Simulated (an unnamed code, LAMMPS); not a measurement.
# Glassy 94B2O3-6CaO (mol %) (77 atoms): cost and accuracy of settings, part 2 of 3

Aim: see how far forces, energy, pressure and gap of glassy 94B2O3-6CaO (mol %) (77 atoms) move when the settings change, and what each change costs. A setting counts as converged where the r.m.s. difference of forces stays under 1 % of the r.m.s. force.

unnamed code; Kohn-Sham DFT, PBE, PAW (set soft_2), plane waves.

The cell: 30 B, 1 Ca and 46 O. The quench rate of 20 K/ps far exceeds what a furnace or splat quench reaches. The network of bonds at the start is that of the classical potential that made the cell. Only the Γ point is sampled in the main run, in a cell whose shortest periodic width is 10 Å.

So far. Step 4 (K-mesh 2×2×2): Forces differ from the reference by 7.0 meV/Å r.m.s., 0.69 % of their size, within a tolerance of 1 %; the energy by -0.25 meV/atom and the gap by -0.029 eV. It took 53 s and 9 cycles; the reference's time can't be set against it, since the two runs asked for unlike analyses.

### 5. Cutoff 600 eV

The basis is enlarged, to see how much basis error the reference still holds. It goes from 420 to 600 eV.

input.yaml reads:

```yaml
crystal:
  lattice:
    - [9.57667, 0.0, 0.0]
    - [0.0, 9.57667, 0.0]
    - [0.0, 0.0, 9.57667]
  atoms:
    [... the 77 atom lines of step 3 ...]
kpoints:
  mp_grid: { grid: [1, 1, 1] }
hamiltonian:
  xc: pbe
scf:
  occupations: { method: fixed }
output:
  forces: true
  stress: true
  populations: true
  dos:
    method: { smearing: { sigma: 0.08 } }
    de: 0.1
    projected: { site_lists: { B: [B], Ca: [Ca], O: [O] } }
  eigenvalues: true
basis:
  ecutwfc: "600 eV"
```

Launch:

```console
$ dft run input.yaml --threads 4 --pin off --max-ram 8192MiB --backend cpu --events-out ev --progress --plain --runs-dir out
```

Numbers of over 12 decimals in the logs are rounded to 6 here.

What it wrote:

```text
[...]
Crystal: 77 atoms, lattice volume = 878.301 Å³
Basis set: ecut = 600 eV, 29279 PW (Γ), exchange–correlation on 160×160×160 points (8 copies of the dense FFT grid, shifted against one another)
Bands: 265, of which v1, the nominal top of the filled ones, is band 188 counted from 1 (187 counted from 0)
Symmetry: 1 space group operations
[...]
k-points: 1
[...]
SCF iter   1: F=—  HF=-32654.479331 eV  |F-HF|=—  |Δ(HF+E_count)|=         —  Δρ=4.43e-3  dr2=1.73e-1  ethr=1.77e-3  ⟨swp⟩=6.0  Hψ=949  notcnv=0  defer=75
[...]
SCF iter   8: F=—  HF=-32654.466607 eV  |F-HF|=—  |Δ(HF+E_count)|=   4.63e-7  Δρ=6.14e-6  dr2=3.16e-7  ethr=8.14e-10  ⟨swp⟩=2.0  Hψ=349  notcnv=0  defer=75
SCF iter   9: F=-32654.466607 eV  HF=-32654.466607 eV  |F-HF|=1.99e-8  |Δ(HF+E_count)|=   2.50e-7  Δρ=1.95e-6  dr2=3.44e-8  ethr=2.66e-11  ⟨swp⟩=21.0  Hψ=2079  notcnv=0
SCF 1 converged in 9 iterations: F = -32654.466607 eV  dr2 = 3.44e-8
[...]
SCF converged after 9 iterations
Free energy (F): -32654.466607 eV
[...]
Internal energy: -32654.466607 eV  (E = F + TS)
E sigma→0 (E₀):  -32654.466607 eV
Fermi energy:    2.540243 eV
[...]
Σ components = -32654.466607   (vs F -32654.466607, Δ=0.00e0)
--- Forces (eV/Å), atoms counted from 1 ---
  atom   1  B      0.12361609     0.28682232     1.77263475
  atom   2  B      0.34660457     0.93690678    -0.27103186
  atom   3  B     -1.06458194     0.87331034    -1.16893836
  atom   4  B      1.44114658    -1.12332065     0.33783568
[...]
atom  77  O     -1.02136262     0.08623011    -0.50709567
  max |Σ_I F_I| component: 9.36e-6 eV/Å
--- Stress (GPa, compression-positive) ---
      -10.243866       0.014216      -0.081557
        0.014210      -7.711480      -0.545173
       -0.081548      -0.545183      -8.419575
  P = ⅓ Tr σ = -8.7916 GPa (-87.916 kbar)
--- Band table (eV) ---
[...]
--- Löwdin populations: 77 sites ---
  site symbol       q [e]
     0      B      2.3266
     1      B      2.3896
     2      B      2.3058
[...]
76      O      6.3998
  spilling = 0.009081 (of n_electrons = 376.000000)
```

It took 11 s on 4 threads of Intel Xeon Platinum 8259CL at 2.50GHz (Skylake/Cascade Lake), shared host; peak memory 1.7 GiB; 42 s of CPU time.

Forces differ from the reference by 0.81 meV/Å r.m.s., 0.080 % of their size, well within a tolerance of 1 %; the energy by -4.4 meV/atom and the pressure by +0.021 GPa.

### 6. Functional revPBE

This functional strengthens the gradient correction of exchange, which tends to weaken binding against PBE.

This step: Kohn-Sham DFT, revPBE, PAW (set soft_2), plane waves (unnamed code).

input.yaml, the sections that differ from step 5:

```yaml
hamiltonian:
  xc: revpbe
output:
  forces: true
  stress: true
  populations: true
  dos:
    method: { smearing: { sigma: 0.1 } }
    de: 0.1
    projected: { site_lists: { B: [B], Ca: [Ca], O: [O] } }
  eigenvalues: true
# crystal, kpoints, scf: as in step 5
# basis: removed
```

What it wrote:

```text
[...]
Crystal: 77 atoms, lattice volume = 878.301 Å³
Basis set: ecut = 420 eV, 17077 PW (Γ), exchange–correlation on 144×144×144 points (8 copies of the dense FFT grid, shifted against one another)
Bands: 265, of which v1, the nominal top of the filled ones, is band 188 counted from 1 (187 counted from 0)
Symmetry: 1 space group operations
[...]
k-points: 1
[...]
SCF iter   1: F=—  HF=-32740.568879 eV  |F-HF|=—  |Δ(HF+E_count)|=         —  Δρ=4.40e-3  dr2=1.51e-1  ethr=1.77e-3  ⟨swp⟩=6.0  Hψ=936  notcnv=0  defer=75
[...]
SCF iter   8: F=—  HF=-32740.593743 eV  |F-HF|=—  |Δ(HF+E_count)|=   8.29e-7  Δρ=5.54e-6  dr2=2.30e-7  ethr=8.16e-10  ⟨swp⟩=2.0  Hψ=367  notcnv=0  defer=75
SCF iter   9: F=-32740.593743 eV  HF=-32740.593743 eV  |F-HF|=2.21e-8  |Δ(HF+E_count)|=   3.55e-7  Δρ=1.91e-6  dr2=2.82e-8  ethr=2.66e-11  ⟨swp⟩=20.0  Hψ=1908  notcnv=0
SCF 1 converged in 9 iterations: F = -32740.593743 eV  dr2 = 2.82e-8
[...]
SCF converged after 9 iterations
Free energy (F): -32740.593743 eV
[...]
Internal energy: -32740.593743 eV  (E = F + TS)
E sigma→0 (E₀):  -32740.593743 eV
Fermi energy:    2.674575 eV
[...]
Σ components = -32740.593743   (vs F -32740.593743, Δ=0.00e0)
--- Forces (eV/Å), atoms counted from 1 ---
  atom   1  B      0.11194290     0.29000516     1.78570810
  atom   2  B      0.33943099     0.94402170    -0.27402940
  atom   3  B     -1.06173994     0.89428516    -1.16387421
  atom   4  B      1.45551661    -1.13629687     0.33272526
[...]
atom  77  O     -0.97567802     0.06880340    -0.57145408
  max |Σ_I F_I| component: 3.72e-5 eV/Å
--- Stress (GPa, compression-positive) ---
       -7.706367       0.006140      -0.117476
        0.006134      -5.279263      -0.645989
       -0.117467      -0.646001      -5.947875
  P = ⅓ Tr σ = -6.3112 GPa (-63.112 kbar)
--- Band table (eV) ---
[...]
--- Löwdin populations: 77 sites ---
  site symbol       q [e]
     0      B      2.3146
     1      B      2.3776
     2      B      2.2929
[...]
76      O      6.4079
  spilling = 0.009109 (of n_electrons = 376.000000)
```

Elapsed: 10 s, on 4 threads; peak memory 1.2 GiB; 34 s of CPU time.

Forces differ from the reference by 42 meV/Å r.m.s., 4.2 % of their size; the pressure by +2.5 GPa and the gap by +0.079 eV.

### 7. Functional HSE06

HSE06 mixes in a quarter of exact exchange at short range, which counters self-interaction, at a higher cost.

This step: Kohn-Sham DFT, HSE06, PAW (set soft_2), plane waves (unnamed code).

input.yaml, as its differences from that of step 6:

```diff
@@ -10,3 +10,3 @@
 hamiltonian:
-  xc: revpbe
+  xc: hse06
 scf:
@@ -18,3 +18,3 @@
   dos:
-    method: { smearing: { sigma: 0.1 } }
+    method: { smearing: { sigma: 0.15 } }
     de: 0.1
```

What it wrote:

```text
Warning: output.stress: scf.convergence.dr2_threshold = 1e-7 eV (the SCF's general default) is looser than the 1.6e-9 eV advised for a printed stress (1e-10 eV for each atom of the cell: 77, of which 16 are counted). What an SCF threshold leaves in a stress goes as its square root, and in the free energy as the threshold itself, and one threshold admits the most on a small cell: [...]
Warning: output.stress: scf.exx.energy_threshold = 1e-6 eV is looser than the 1.6e-7 eV advised for a stress under a hybrid functional (1e-8 eV for each atom of the cell: 77, of which 16 are counted). Every SCF of the exchange loop can meet its threshold on dr2 while the loop round them stops early: [...]
exact exchange: scf.exx.singularity resolves to wigner_seitz, which cuts the screened interaction at the faces of the exchange supercell's Wigner-Seitz cell, so that each pair interacts once, at the shortest of its separations (the periodic images that this leaves out come, [...]
[...]
davidson cushion auto → on  (no smearing: the cushion is to keep the highest requested band from converging to the state above it; pin scf.eigensolver.cushion to override)
Crystal: 77 atoms, lattice volume = 878.301 Å³
Basis set: ecut = 420 eV, 17077 PW (Γ), exchange–correlation on 144×144×144 points (8 copies of the dense FFT grid, shifted against one another)
Bands: 265, of which v1, the nominal top of the filled ones, is band 188 counted from 1 (187 counted from 0)
Symmetry: 1 space group operations
[...]
k-points: 1
[...]
SCF iter   1: F=—  HF=-32654.159235 eV  |F-HF|=—  |Δ(HF+E_count)|=         —  Δρ=4.36e-3  dr2=1.70e-1  ethr=1.77e-3  ⟨swp⟩=10.0  Hψ=1499  notcnv=0
[...]
iter 5 solved again at ethr=2.51e-8 eV; its pass at ethr=5.48e-7 eV (dr2=9.45e-5 eV) is discarded
SCF iter   5: F=-32654.164648 eV  HF=-32654.164625 eV  |F-HF|=2.24e-5  |Δ(HF+E_count)|=   2.26e-4  Δρ=1.41e-4  dr2=9.78e-5  ethr=2.51e-8  ⟨swp⟩=4.0  Hψ=1287  notcnv=0
SCF 1 stopped early in 5 iterations: F = -32654.164648 eV  dr2 = 9.78e-5
[...]
Exchange kernel: α = 0.2500, screened, ω = 0.2079 Å⁻¹, Wigner–Seitz truncation, v(0) = 883.9315 eV·Å³, q-mesh 1×1×1, nearest image of the exchange supercell L = 9.58 Å, pair-density grid 48×48×48, without the augmentation charges, whose exchange is taken in its separable form (sized by the pseudopotential files, 72×72×72 at the most)
Frozen-core exchange: fock
SCF iter   1: F=—  HF=-32650.597406 eV  |F-HF|=—  |Δ(HF+E_count)|=         —  Δρ=8.91e-3  dr2=6.57e-1  ethr=2.60e-7  ⟨swp⟩=11.0  Hψ=1751  notcnv=0
[...]
SCF iter   6: F=—  HF=-32650.513511 eV  |F-HF|=—  |Δ(HF+E_count)|=   4.10e-4  Δρ=2.32e-4  dr2=5.24e-4  ethr=2.60e-7  ⟨swp⟩=4.0  Hψ=803  notcnv=0
SCF iter   7: F=-32650.513384 eV  HF=-32650.513388 eV  |F-HF|=3.53e-6  |Δ(HF+E_count)|=   1.23e-4  Δρ=4.00e-5  dr2=1.05e-5  ethr=1.15e-7  ⟨swp⟩=4.0  Hψ=636  notcnv=0
SCF 2 stopped early in 7 iterations: F = -32650.513384 eV  dr2 = 1.05e-5
  Residual-converged pass: ⟨swp⟩=4.0  Hψ=806  notcnv=0  max |occ|·‖R‖ = 3.8e-6 eV (tolerance 6.7e-6 eV)  dr2=1.03e-5  dr2_onsite=5.88e-7  max |Δocc| = 0.0e0
[...]
hybrid outer 1: dexx = +1.762e-1 eV, tail = 1.65e-4 eV
[...]
Frozen-core exchange: fock
SCF iter   1: F=—  HF=-32650.511455 eV  |F-HF|=—  |Δ(HF+E_count)|=         —  Δρ=4.70e-5  dr2=1.08e-5  ethr=2.19e-7  ⟨swp⟩=8.0  Hψ=721  notcnv=0
[...]
SCF iter   4: F=-32650.511455 eV  HF=-32650.511455 eV  |F-HF|=2.78e-9  |Δ(HF+E_count)|=   7.53e-8  Δρ=1.26e-6  dr2=7.99e-9  ethr=1.06e-10  ⟨swp⟩=3.0  Hψ=686  notcnv=0
SCF 3 converged in 4 iterations: F = -32650.511455 eV  dr2 = 7.99e-9
[...]
hybrid outer 2: dexx = +2.300e-6 eV, tail = 4.45e-8 eV, Δε = 2.78e-3 eV (about 4.70e-5 eV left of the loop's levels), ΔF = 8.88e-3 eV/Å (tail 6.61e-4)
hybrid SCF converged: 2 outer / 11 inner (+5 warm-up), last move |dexx| = 2.30e-6 eV, tail = 4.45e-8 eV
Stability not checked: this state was not tested for a lower state beside it, because the functional holds exact exchange (a hybrid, or Hartree-Fock), whose exchange loop this test does not read (fock_operator; see scf.lower_state_search)
Free energy (F): -32650.511455 eV
Frozen-core exchange: fock
[...]
Internal energy: -32650.511455 eV  (E = F + TS)
E sigma→0 (E₀):  -32650.511455 eV
Fermi energy:    1.277846 eV
[...]
Σ components = -32650.511455   (vs F -32650.511455, Δ=-3.64e-12)
--- Forces (eV/Å), atoms counted from 1 ---
  atom   1  B      0.14294921     0.30312669     1.98014312
  atom   2  B      0.35640074     0.95062185    -0.33578156
  atom   3  B     -1.11399614     0.88576390    -1.21897933
  atom   4  B      1.58033213    -1.26160922     0.32718795
[...]
atom  77  O     -1.20568090     0.14133675    -0.32980679
  max |Σ_I F_I| component: 3.84e-4 eV/Å
--- Stress (GPa, compression-positive) ---
      -15.281357      -0.023646      -0.031204
       -0.023650     -12.164749      -0.307445
       -0.031198      -0.307456     -13.121629
  P = ⅓ Tr σ = -13.5226 GPa (-135.226 kbar)
--- Band table (eV) ---
[...]
--- Löwdin populations: 77 sites ---
  site symbol       q [e]
     0      B      2.2656
     1      B      2.3391
     2      B      2.2411
[...]
76      O      6.4411
  spilling = 0.009183 (of n_electrons = 376.000000)
```

Wall time 1.8 min (4 threads); peak memory 2.3 GiB.

The program notes that the exchange threshold is loose for the stress and the SCF threshold is loose for the stress.

Forces differ from the reference by 136 meV/Å r.m.s., 13 % of their size; the pressure by -4.7 GPa and the gap by +1.8 eV. It took 1.8 min and 16 cycles; the reference's time can't be set against it, since the two runs asked for unlike analyses.

The run gave:

- free energy: -32650.5115 eV
- free energy per atom: -424.0326 eV/atom
- SCF cycles: 16
- pressure: -13.52 GPa
- r.m.s. force component: 1.072 eV/Å
- longest force: 4.467 eV/Å
- Fermi energy: 1.278 eV
- gap (highest filled to lowest empty level): 5.882 eV
- spilling of the projection: 0.009183

Length of the force by element:

```csv
element,coordination,atoms,mean length of the force (eV/Å),spread,least,most
B,all,30,2.28,0.938,0.829,4.47
Ca,all,1,1.19,0,1.19,1.19
O,all,46,1.21,0.576,0.379,2.74
```

Löwdin charges by element (they lack the spilled electrons, 0.045 e an atom on average):

```csv
element,coordination,atoms,mean charge (e),spread,least,most
B,all,30,0.731,0.0271,0.661,0.767
Ca,all,1,1.82,0,1.82,1.82
O,all,46,-0.441,0.0555,-0.770,-0.399
```

States in the cell by windows of 1 eV, zero at the Fermi level; the larger projections on atomic orbitals stand beside the total:

```csv
from (eV),to (eV),total,O p,B p
-18,-17,2.0,0.0,0.3
-17,-12,0.0,0.0,0.0
-12,-11,5.8,4.2,0.3
-11,-10,15.5,11.0,1.2
-10,-9,16.2,11.4,2.3
-9,-8,27.2,18.6,6.8
-8,-7,20.7,14.2,5.9
-7,-6,9.1,6.3,2.5
-6,-5,16.6,12.0,3.9
-5,-4,30.5,24.3,4.8
-4,-3,38.8,33.8,3.4
-3,-2,45.2,42.5,1.5
-2,-1,38.5,37.0,0.8
-1,0,10.2,9.8,0.2
0,1,1.7,1.7,0.0
1,5,0.0,0.0,0.0
```

With fixed occupations the program's Fermi level is the highest filled level; weight inside the gap is the broadening of levels at its edges.

Between -26 and -18 eV lie 96 more states.

The levels nearest the highest filled one (over half full), pooled over k-points and spins:

```csv
level less the highest filled one (eV),occupation
-0.936,2
-0.817,2
-0.394,2
-0.253,2
-0.0074,2
0,2
5.88,0
6.08,0
6.24,0
6.38,0
6.53,0
6.64,0
```

### 8. Cutoff 200 eV

A lower cutoff means fewer plane waves; the question is what that does to the forces. It goes from 420 to 200 eV.

This step: Kohn-Sham DFT, PBE, PAW (set soft_2), plane waves (unnamed code).

input.yaml, the sections that differ from step 7:

```yaml
hamiltonian:
  xc: pbe
output:
  forces: true
  stress: true
  populations: true
  dos:
    method: { smearing: { sigma: 0.1 } }
    de: 0.1
    projected: { site_lists: { B: [B], Ca: [Ca], O: [O] } }
  eigenvalues: true
basis:
  ecutwfc: "200 eV"
# crystal, kpoints, scf: as in step 7
```

What it wrote:

```text
Warning: basis.ecutwfc = 200 eV is below the records' recommended 420 eV, and the density's cutoff is lower with it unless basis.ecutrho_ratio is high enough to keep the records' density cutoff: compare with a run at a higher cutoff
[...]
Crystal: 77 atoms, lattice volume = 878.301 Å³
Basis set: ecut = 200 eV, 5575 PW (Γ), exchange–correlation on 90×90×90 points (8 copies of the dense FFT grid, shifted against one another)
Bands: 265, of which v1, the nominal top of the filled ones, is band 188 counted from 1 (187 counted from 0)
Symmetry: 1 space group operations
[...]
k-points: 1
[...]
SCF iter   1: F=—  HF=-32334.450067 eV  |F-HF|=—  |Δ(HF+E_count)|=         —  Δρ=1.46e-1  dr2=7.35e1  ethr=1.77e-3  ⟨swp⟩=5.0  Hψ=893  notcnv=0  defer=74
[...]
SCF iter  11: F=-32308.203026 eV  HF=-32308.203026 eV  |F-HF|=6.23e-9  |Δ(HF+E_count)|=   7.71e-9  Δρ=1.01e-6  dr2=8.04e-9  ethr=2.66e-11  ⟨swp⟩=17.0  Hψ=1674  notcnv=0
SCF 1 converged in 11 iterations: F = -32308.203026 eV  dr2 = 8.04e-9
[...]
SCF converged after 11 iterations
Free energy (F): -32308.203026 eV
[...]
Internal energy: -32308.203026 eV  (E = F + TS)
E sigma→0 (E₀):  -32308.203026 eV
Fermi energy:    2.665073 eV
[...]
--- Forces (eV/Å), atoms counted from 1 ---
  atom   1  B      0.18281991     0.30562841     1.46803062
  atom   2  B      0.28723091     1.59354336    -0.09512613
  atom   3  B     -1.09950165     0.63145308    -0.80330423
  atom   4  B      0.99913967    -1.01566913     0.00891209
  atom   5  B     -1.09855097    -0.68818357     1.11603105
  atom   6  B      0.08321105    -0.33310560     2.02898205
  atom   7  B     -0.53554584     0.80000346    -0.92197835
  atom   8  B      0.17613530    -1.45523301    -1.16697485
  atom   9  B     -0.14439043    -2.52004705     0.87898884
  atom  10  B     -0.37963113     0.72137077     1.45588084
  atom  11  B     -0.23327206     1.31426432     0.60516359
  atom  12  B     -0.03224663     1.03329062    -0.13813355
  atom  13  B      0.88521201    -0.29154119     0.32556034
  atom  14  B     -1.01267675     0.55500240    -1.61190936
[...]
atom  76  O     -0.07003670    -0.79736349     0.44182611
  atom  77  O     -0.49660392     0.06413437    -0.30924035
  max |Σ_I F_I| component: 1.00e-3 eV/Å
--- Stress (GPa, compression-positive) ---
       -8.548815       0.080003      -0.116179
        0.079999      -6.193515      -0.723523
       -0.116174      -0.723529      -6.864084
  P = ⅓ Tr σ = -7.2021 GPa (-72.021 kbar)
--- Band table (eV) ---
[...]
--- Löwdin populations: 77 sites ---
  site symbol       q [e]
     0      B      2.2524
     1      B      2.3008
     2      B      2.2317
[...]
76      O      6.4520
  spilling = 0.008508 (of n_electrons = 376.000000)
```

The job ended after 3.8 s (4 threads; peak memory 0.67 GiB; 13 s of CPU time).

The program notes that the cutoff lies under the one recommended for these potentials.

Forces differ from the reference by 279 meV/Å r.m.s., 28 % of their size, far over a tolerance of 1 %; the energy by +4493 meV/atom, the pressure by +1.6 GPa and the gap by -0.24 eV. The setting is coarser than the default on purpose.

### 9. Support functions high

With localised support functions most steps grow linearly with size, though the diagonalisation grows faster unless the density matrix is cut; this run measures error and cost at this size.

This step: Kohn-Sham DFT, PBE, PAW (set soft_2), localised support functions (high) (unnamed code).

input.yaml, the sections that differ from step 8:

```yaml
scf:
  occupations: { method: fixed }
  eigensolver: { kind: { support_functions: { accuracy: high } } }
  max_iter: 150
output:
  forces: true
  stress: true
  populations: true
  dos:
    method: { smearing: { sigma: 0.15 } }
    de: 0.1
    projected: { site_lists: { B: [B], Ca: [Ca], O: [O] } }
  eigenvalues: true
# crystal, kpoints, hamiltonian: as in step 8
# basis: removed
```

What it wrote:

```text
Warning: scf.eigensolver.kind.support_functions: disabling space-group detection — the functions' gradient is summed over unrotated k-points, so no spatial operation reduces the k-mesh or symmetrises the density; time reversal is kept, so that k and −k are solved as one point where they differ and the mesh holds both, and exact exchange and, on two spinor components, a DFT+U term hold to it where the run has them: [...]
Warning: basis.ecutwfc = 631 eV, auto-derived: no grid that the accuracy of the support functions lays serves the files at the lower one that their records recommend; a deck with other species or settings can derive another value
settings of this run that can trade accuracy for cost: scf.eigensolver.kind.support_functions [...]
Engine: dft, x86_64-unknown-linux-gnu
Pseudopotentials: kind: paw
Pseudopotential: B, paw, valence charge 3, recommended cutoff 420 eV (normal), B.paw
Pseudopotential: Ca, paw, valence charge 10, recommended cutoff 420 eV (normal), Ca.paw
Pseudopotential: O, paw, valence charge 6, recommended cutoff 420 eV (normal), O.paw
[... 5 lines on functional and potentials left out ...]
Error: memory limit exceeded: the `scf loop` phase needs 11.14 GiB against the run's memory maximum of 8.00 GiB; largest carriers: support functions 8.08 GiB, kept support functions 1.36 GiB, density mixer 0.51 GiB, unmodelled-tail allowance 0.36 GiB, ion tables 0.31 GiB; [...]
with nothing else changed it takes a maximum of at least 11.15 GiB, with nothing to spare, and 12.26 GiB leaves up to a tenth: --max-ram 12.26GiB where that set the maximum, else more of the term that did, and with no share typed, where 12.26 GiB is over 0.88 of the host's memory or its container's limit, [...]
```

It took 7.5 s on 4 threads; peak memory 0.61 GiB.

The run ended with an error.

The program's message: “Error: memory limit exceeded: the `scf loop` phase needs 11.14 GiB against the run's memory maximum of 8.00 GiB; largest carriers: support functions 8.08 GiB, kept support functions 1.36 GiB, density …”

The refusal is over memory: the job needs 11.14 GiB where 8.00 GiB were allowed.

[end of part 2 of 3]

[Logs are printed without paths, hosts, clocks, repeated set-up lines and the standing remarks that a program may print on its own settings, such as how far it seeks lower states.]

[Hosts, paths, dates, database ids (printed as entryN), source tags and the programs' standing remarks are cut or masked in the printed files.]
